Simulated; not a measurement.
## Optical response of CdS (Greenockite)

Wanted: where CdS (Greenockite) starts to absorb, how strongly, and its refractive index. The cell comes from an older database entry, whose edges can differ from later determinations, mostly by under a per cent.

Method: DFT, PBE, plane-wave PAW, default files, scalar-relativistic, independent-particle optical response without local fields.

The database entry behind the starting cell differs from later determinations by our own check (about 0.35 % long), so it need not match the best structure at ambient conditions.

## Step 1: The starting structure

Symmetry: P6_3mc, No. 186, hexagonal system. The conventional cell has a = 4.150 Å, b = 4.150 Å, c = 6.737 Å, α = 90.00°, β = 90.00°, γ = 120.00°. Nearest to Cd lie 4 S at 2.53 to 2.54 Å. S has 4 Cd at 2.53 to 2.54 Å nearest. Farther neighbours and most contacts between anions are not listed.

Structure file:

```cif
data_structure
_symmetry_space_group_name_H-M 'P 1'
_symmetry_Int_Tables_number 1
_cell_length_a 4.1500
_cell_length_b 4.1500
_cell_length_c 6.7370
_cell_angle_alpha 90.000
_cell_angle_beta 90.000
_cell_angle_gamma 120.000
_cell_volume 100.48
loop_
_atom_site_label
_atom_site_type_symbol
_atom_site_fract_x
_atom_site_fract_y
_atom_site_fract_z
_atom_site_occupancy
Cd1 Cd 0.66667 0.33333 0.50000 1
Cd2 Cd 0.33333 0.66667 0.00000 1
S3 S 0.66667 0.33333 0.87500 1
S4 S 0.33333 0.66667 0.37500 1
```

## Step 2: Ground state and bands

The self-consistent density comes first; it also tells whether there is a gap, which decides the occupations and the need for a Drude term.

This step: DFT, PBE, plane-wave PAW, default files, scalar-relativistic, ground state.

File input.yaml:

```yaml
crystal:
  lattice:
    - [4.15, 0.0, 0.0]
    - [-2.075, 3.5940054257, 0.0]
    - [0.0, 0.0, 6.737]
  atoms:
    - { symbol: Cd, position: [0.6666666667, 0.3333333333, 0.5] }
    - { symbol: Cd, position: [0.3333333333, 0.6666666667, 0.0] }
    - { symbol: S, position: [0.6666666667, 0.3333333333, 0.875] }
    - { symbol: S, position: [0.3333333333, 0.6666666667, 0.375] }
kpoints:
  mp_grid: { grid: [6, 6, 4] }
  band_path:
    path:
      - [[0.0, 0.0, 0.0], [0.5, 0.0, 0.0], [0.33333333, 0.33333333, 0.0], [0.0, 0.0, 0.0], [0.0, 0.0, 0.5], [0.5, 0.0, 0.5], [0.33333333, 0.33333333, 0.5], [0.0, 0.0, 0.5]]
      - [[0.5, 0.0, 0.5], [0.5, 0.0, 0.0]]
      - [[0.33333333, 0.33333333, 0.0], [0.33333333, 0.33333333, 0.5]]
    npoints: 6
scf:
  occupations: { method: fermi_dirac, width: 0.05 }
  n_extra_bands: 8
hamiltonian:
  xc: pbe
  pseudopotentials: { kind: paw }
output:
  forces: true
  stress: true
  populations: true
  write_bands: true
  write_density: true
  write_potential: true
  elf: true
  volumetric_format: npy
```

Started as:

```console
dft run input.yaml --threads 4 --pin off --max-ram 8192MiB --backend cpu --events-out ev --progress --plain --runs-dir out
```

Numbers of over 12 decimals in the logs are rounded to 6 here.

The log of the run:

```text
scf.n_extra_bands = 8 over 26 filled bands (N_el = 52.0): the run solves 34 bands
Engine: dft, aarch64-unknown-linux-gnu
Pseudopotentials: kind: paw
Pseudopotential: Cd, paw, valence charge 20, recommended cutoff 420 eV (normal), Cd.paw
Pseudopotential: S, paw, valence charge 6, recommended cutoff 420 eV (normal), S.paw
Functional definition: PBE
  parameter kappa = 0.804
  parameter beta = 0.066725
  exchange = pbe_x(kappa = kappa, mu = beta*pi^2/3)
  correlation = pbe_c(beta = beta)
Crystal: 4 atoms, lattice volume = 100.483 Å³
Basis set: ecut = 420 eV, 1973 PW (Γ), exchange–correlation on 60×60×96 points (8 copies of the dense FFT grid, shifted against one another)
Bands: 34, of which v1, the nominal top of the filled ones, is band 26 counted from 1 (25 counted from 0)
Symmetry: 12 space group operations
Space group: P63mc (ITA 186), of the structure as read, at distance tolerance 4.6e-5 Å
k-points: 21 of 144 (time reversal used)
Non-local potential: Cd, projectors of the file, l = 0: 3, l = 1: 2, l = 2: 2, l = 3: 1
Non-local potential: S, projectors of the file, l = 0: 2, l = 1: 2, l = 2: 2
PAW form: soft (Blöchl's): semilocal exchange-correlation on the pseudo side does not see the compensation charge
PAW one-centre angular grid: Cd, 590 points (default); XC on 64 Gauss nodes
PAW one-centre angular grid: S, 110 points (default); XC on 64 Gauss nodes
Initial density: superposition of atomic densities (neutral atoms: chi_scale 0, normalization atom), corrected by the library's trained network
Initial wavefunctions: pseudopotential atomic-orbital guess
Functional: x = pbe(κ = 0.804, μ = 0.219515), c = pbe(β = 0.066725)
SCF iter   1: F=—  HF=-18315.634642 eV  |F-HF|=—  |Δ(HF+E_count)|=         —  Δρ=6.03e-4  dr2=4.17e-4  ethr=1.77e-3  ⟨swp⟩=6.3  Hψ=2911  notcnv=0  defer=11
preconditioner: auto → Resta (q_TF=auto, 2.445 Å⁻¹)  ε∞=4.3  [insulator: Δε(μ)=1.190 eV  Ē_g=12.325 eV  σ=0.050 eV  W_gap=1.00  n_scr=22 (ndim 8)  ℏωp=22.2 eV  f_vac=0.131  D(μ)=0.00/eV (n_scr^D=0)  ε∞_Penn≈4.3]
SCF iter   2: F=—  HF=-18315.636165 eV  |F-HF|=—  |Δ(HF+E_count)|=   1.52e-3  Δρ=3.01e-4  dr2=1.04e-4  ethr=8.02e-7  ⟨swp⟩=2.7  Hψ=1452  notcnv=0  defer=20
SCF iter   3: F=—  HF=-18315.636223 eV  |F-HF|=—  |Δ(HF+E_count)|=   5.80e-5  Δρ=1.17e-4  dr2=1.13e-5  ethr=2.01e-7  ⟨swp⟩=2.0  Hψ=987  notcnv=0  defer=20
SCF iter   4: F=—  HF=-18315.636318 eV  |F-HF|=—  |Δ(HF+E_count)|=   9.41e-5  Δρ=3.94e-5  dr2=1.47e-6  ethr=2.18e-8  ⟨swp⟩=2.0  Hψ=1029  notcnv=0  defer=20
iter 5 did not close the SCF: its close was put off for the readings that it lacked (scf_convergence_deferred on its scf_iter line)
SCF iter   5: F=-18315.636321 eV  HF=-18315.636321 eV  |F-HF|=1.41e-7  |Δ(HF+E_count)|=   3.34e-6  Δρ=9.20e-6  dr2=9.52e-8  ethr=2.83e-9  ⟨swp⟩=2.0  Hψ=1029  notcnv=0  defer=20
SCF iter   6: F=-18315.636321 eV  HF=-18315.636321 eV  |F-HF|=4.73e-9  |Δ(HF+E_count)|=   1.62e-7  Δρ=2.56e-6  dr2=8.54e-9  ethr=1.83e-10  ⟨swp⟩=9.7  Hψ=4505  notcnv=0
SCF 1 converged in 6 iterations: F = -18315.636321 eV  dr2 = 8.54e-9
  greatest PAW one-centre occupation: 1.000 electrons in one spin orbital (limit 2), on the Cd atom at site 1 (counted from 0), in its partial waves of l = 0
NSCF: frozen V_eff on 57 k-points
SCF converged after 6 iterations
Free energy (F): -18315.636321 eV
Harris-Foulkes:  -18315.636321 eV  (|F-HF|=4.73e-9)
Internal energy: -18315.636321 eV  (E = F + TS)
E sigma→0 (E₀):  -18315.636321 eV
Entropy (-TS):   -0.000000 eV (-0.000 meV/atom)
Fermi energy:    7.358064 eV
--- Per-component energies (eV) ---
  E_band       = -1020.649284
  E_kinetic    = 1223.489535
  E_local      = -8071.810829  (includes V_loc(G=0)·N_el)
  E_nonlocal   = 124.357479
  E_hartree    = 3706.049793
  E_xc         = -547.682604
  E_vxc        = -618.079056  (∫ρ·V_xc dr)
  E_paw        = -9367.647501  (= ΣΔE_a)
  E_vpaw       = -1090.710375  (= ΣTr[D̂ρ^β])
  E_aug_tail   = 0.000032  (compensation charges beyond the density's cutoff)
  E_ewald      = -5382.392226
  E_smearing   = -0.000000  (= −TS)
  E_closure    = 0.000000  (closes the sum)
  Σ components = -18315.636321   (vs F -18315.636321, Δ=0.00e0)
--- Forces (eV/Å), atoms counted from 1 ---
  atom   1  Cd     0.00000000    -0.00000000    -0.06715416
  atom   2  Cd    -0.00000000     0.00000000    -0.06715416
  atom   3  S     -0.00000000    -0.00000000     0.06715536
  atom   4  S      0.00000000     0.00000000     0.06715536
  max |Σ_I F_I| component: 2.40e-6 eV/Å
--- Stress (GPa, compression-positive) ---
        1.867670       0.000000      -0.000000
        0.000000       1.867670       0.000000
       -0.000000      -0.000000       2.490304
  P = ⅓ Tr σ = 2.0752 GPa (20.752 kbar)
--- Band table (eV; the first three rows and the last of 21) ---
  k-point 0: bands = [... 22 lower, 5.9772, 6.6896, 6.7325, 6.7325, 7.9281, 9.5230, 13.1917, 13.1917, ... 4 higher]
  k-point 1: bands = [... 22 lower, 6.0815, 6.0815, 6.6150, 6.6150, 8.8124, 9.5958, 13.0355, 13.2613, ... 4 higher]
  k-point 2: bands = [... 22 lower, 6.3416, 6.3416, 6.3416, 6.3416, 9.5733, 9.5733, 12.9041, 12.9041, ... 4 higher]
  k-point 20: bands = [... 22 lower, 4.3589, 4.3589, 5.6308, 5.6308, 11.1202, 11.1202, 12.8230, 12.8230, ... 4 higher]
--- Löwdin populations: 4 sites ---
  site symbol       q [e]
     0     Cd     18.7273
     1     Cd     18.7273
     2      S      7.0807
     3      S      7.0807
  spilling = 0.007387 (of n_electrons = 52.000000)
```

It took 7.7 s on 4 threads of Arm Neoverse N1, shared host; peak memory 0.43 GiB; 28 s of CPU time.

In the SCF lines HF is the Harris–Foulkes energy and dr2 the Hartree energy of the density residual, in eV; the loop may stop once dr2 is under the threshold and the program's other checks hold. Hψ counts applications of the Hamiltonian.

This step gave:

| Property | Result |
| --- | --- |
| free energy | -18315.6363 eV |
| Fermi energy | 7.358 eV |
| gap by band count | 1.196 eV |
| electrons | 52 |
| symmetry operations | 12 |
| pressure | 2.075 GPa |
| volume | 100.5 Å³ |
| gap on the path | 1.196 eV |
| least direct gap on the path | 1.196 eV |

There is a gap, 1.20 eV on the path, so no carriers' term is needed. The cell is left with a pressure of 2.1 GPa and forces up to 0.07 eV/Å, as it stands unrelaxed at this level.

The electronic bands at the labelled points (eV, zero at the Fermi level; v1 is the highest filled band, c1 the lowest empty one):

```
    point     v4     v3     v2     v1    c1    c2    c3    c4
        Γ  -1.38  -0.67  -0.63  -0.63  0.57  2.17  5.83  5.83
  halfway  -2.54  -1.97  -1.12  -0.99  2.34  3.37  4.86  5.78
        M  -3.24  -2.47  -1.91  -1.35  3.08  3.26  4.49  5.75
  halfway  -3.28  -2.77  -2.05  -1.80  3.68  4.06  4.31  5.80
        K  -3.66  -2.45  -2.45  -2.21  4.03  4.44  4.44  6.51
  halfway  -2.98  -2.26  -1.27  -1.24  2.76  3.89  4.93  5.17
        Γ  -1.38  -0.67  -0.63  -0.63  0.57  2.17  5.83  5.83
  halfway  -1.28  -1.28  -0.74  -0.74  1.45  2.24  5.68  5.90
        A  -1.02  -1.02  -1.02  -1.02  2.21  2.21  5.55  5.55
  halfway  -1.93  -1.93  -1.50  -1.50  3.19  3.19  4.79  4.79
        L  -1.94  -1.94  -1.93  -1.93  2.85  2.85  4.76  4.76
  halfway  -2.55  -2.55  -1.78  -1.78  3.38  3.38  5.09  5.09
        H  -3.00  -3.00  -1.73  -1.73  3.76  3.76  5.46  5.46
  halfway  -1.95  -1.95  -1.79  -1.79  3.51  3.51  4.79  4.79
        A  -1.02  -1.02  -1.02  -1.02  2.21  2.21  5.55  5.55
jump to L  -1.94  -1.94  -1.93  -1.93  2.85  2.85  4.76  4.76
  halfway  -2.74  -2.32  -1.72  -1.53  2.70  3.29  4.95  5.00
        M  -3.24  -2.47  -1.91  -1.35  3.08  3.26  4.49  5.75
jump to K  -3.66  -2.45  -2.45  -2.21  4.03  4.44  4.44  6.51
  halfway  -3.48  -2.46  -2.08  -2.08  4.14  4.14  4.47  6.11
        H  -3.00  -3.00  -1.73  -1.73  3.76  3.76  5.46  5.46
```

ELF in the ac plane at fractional y = 0.333, with atoms of Cd and S within 0.2 Å of it. It is the smooth field of the valence electrons, not physical close to the nuclei.

Ten even steps from '0' (0.01) to '9' (0.88), each cell a mean:
```
21111489878996
31112699524897
41113699301798
41013699635898
31002589999987
10001367899864
00000133444432
00000111222111
00000112444321
11221124687531
23442135898631
35663124787531
46775213565421
57776312333212
56776311122112
45664310111012
23442100000001
11111000000000
01110000000000
11111112333211
11111136777642
11111268999873
```
Atoms in or near the plane, at fractional coordinates: Cd at (0.67, 0.50), S at (0.67, 0.87).

Valence density in the ac plane at fractional y = 0.333, with atoms of Cd and S within 0.2 Å of it. It is the smooth field of the valence electrons, not physical close to the nuclei.

Values in e/Å³, 22 rows by 14 columns, each cell a mean:
```
 0  0  0  0  0  0  0  1  1  1  1  1  1  0
 0  0  0  0  0  0  1  1  1  1  1  1  1  0
 0  0  0  0  0  0  1  1  1  0  1  1  1  0
 0  0  0  0  0  0  1  1  1  1  1  1  1  0
 0  0  0  0  0  0  0  1  1  1  1  1  0  0
 0  0  0  0  0  0  0  0  1  1  1  0  0  0
 0  0  0  0  0  0  0  0  0  0  0  0  0  0
 0  0  0  0  0  0  0  0  1  1  1  0  0  0
 0  0  0  0  0  0  0  1  3  4  3  1  0  0
 0  0  0  0  0  0  1  3 10 15 12  5  1  0
 0  0  0  0  0  0  1  4 16 24 19  8  1  0
 0  0  0  0  0  0  1  3 12 18 14  6  1  0
 0  0  0  0  0  0  0  2  5  8  6  3  1  0
 0  0  0  0  0  0  0  0  1  1  1  1  0  0
 0  0  0  0  0  0  0  0  0  0  0  0  0  0
 0  0  0  0  0  0  0  0  0  0  0  0  0  0
 0  0  0  0  0  0  0  0  0  0  0  0  0  0
 0  0  0  0  0  0  0  0  0  0  0  0  0  0
 0  0  0  0  0  0  0  0  0  0  0  0  0  0
 0  0  0  0  0  0  0  0  0  0  0  0  0  0
 0  0  0  0  0  0  0  0  0  0  0  0  0  0
 0  0  0  0  0  0  0  0  1  1  1  0  0  0
```
Atoms in or near the plane, at fractional coordinates: Cd at (0.67, 0.50), S at (0.67, 0.87).

(Part 1 of 2 ends here.)

[Logs are printed without paths, hosts, clocks, repeated set-up lines and the standing remarks that a program may print on its own settings, such as how far it seeks lower states.]

[Hosts, paths, dates, database ids (printed as entryN), source tags and the programs' standing remarks are cut or masked in the printed files.]
